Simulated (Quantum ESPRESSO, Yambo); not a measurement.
Planning a run of Quantum ESPRESSO 7.5 on Te2W (2H monolayer). The input:

```
&control
  calculation = 'bands'
  prefix = 'x'
  outdir = 'o'
  pseudo_dir = 'pseudo'
/
&system
  ibrav = 0
  nat = 3
  ntyp = 2
  ecutwfc = 88.0
  nbnd = 37
  force_symmorphic = .true.
/
&electrons
  conv_thr = 1e-9
  electron_maxstep = 80
  diago_full_acc = .true.
  diago_thr_init = 5e-6
/
ATOMIC_SPECIES
  W 183.84 W.upf
  Te 127.6 Te.upf
CELL_PARAMETERS angstrom
  3.5631802656 0.0000000001 0.0000000000
  -1.7815901329 3.0858046283 0.0000000000
  0.0000000000 0.0000000000 17.0000000000
ATOMIC_POSITIONS crystal
  W 0.3333333333 0.6666666667 0.5000000000
  Te 0.6666666667 0.3333333333 0.6068177058
  Te 0.6666666667 0.3333333333 0.3931822942
K_POINTS crystal
  25
  0.00000000 0.00000000 0.00000000 1
  0.06250000 0.00000000 0.00000000 1
  0.12500000 0.00000000 0.00000000 1
  0.18750000 0.00000000 0.00000000 1
  0.25000000 0.00000000 0.00000000 1
  0.31250000 0.00000000 0.00000000 1
  0.37500000 0.00000000 0.00000000 1
  0.43750000 0.00000000 0.00000000 1
  0.50000000 0.00000000 0.00000000 1
  0.47916667 0.04166667 0.00000000 1
  0.45833333 0.08333333 0.00000000 1
  0.43750000 0.12500000 0.00000000 1
  0.41666666 0.16666666 0.00000000 1
  0.39583333 0.20833333 0.00000000 1
  0.37500000 0.25000000 0.00000000 1
  0.35416666 0.29166666 0.00000000 1
  0.33333333 0.33333333 0.00000000 1
  0.29166666 0.29166666 0.00000000 1
  0.25000000 0.25000000 0.00000000 1
  0.20833333 0.20833333 0.00000000 1
  0.16666666 0.16666666 0.00000000 1
  0.12500000 0.12500000 0.00000000 1
  0.08333333 0.08333333 0.00000000 1
  0.04166667 0.04166667 0.00000000 1
  0.00000000 0.00000000 0.00000000 1
```

```sh
OMP_NUM_THREADS=1 mpirun -n 4 pw.x -nk 4 -in pw.in > pw.out
```

**Question.** Estimate wall time and host memory on 4 MPI ranks of Intel Xeon Platinum 8259CL at 2.50GHz (Skylake/Cascade Lake), shared host.

It took 32 s; on shared hardware allow 16 s to 64 s. Peak host memory was 0.67 GiB.

[Paths, hosts, dates, memory and timing lines, banners, echoed tables and standing remarks are left out of the program output.]

[Logs are printed without paths, hosts, clocks, repeated set-up lines and the standing remarks that a program may print on its own settings, such as how far it seeks lower states.]

[Runs of the session that timed out or met a known fault of the program may be left out.]

[Hosts, paths, dates, database ids (printed as entryN), source tags and the programs' standing remarks are cut or masked in the printed files.]
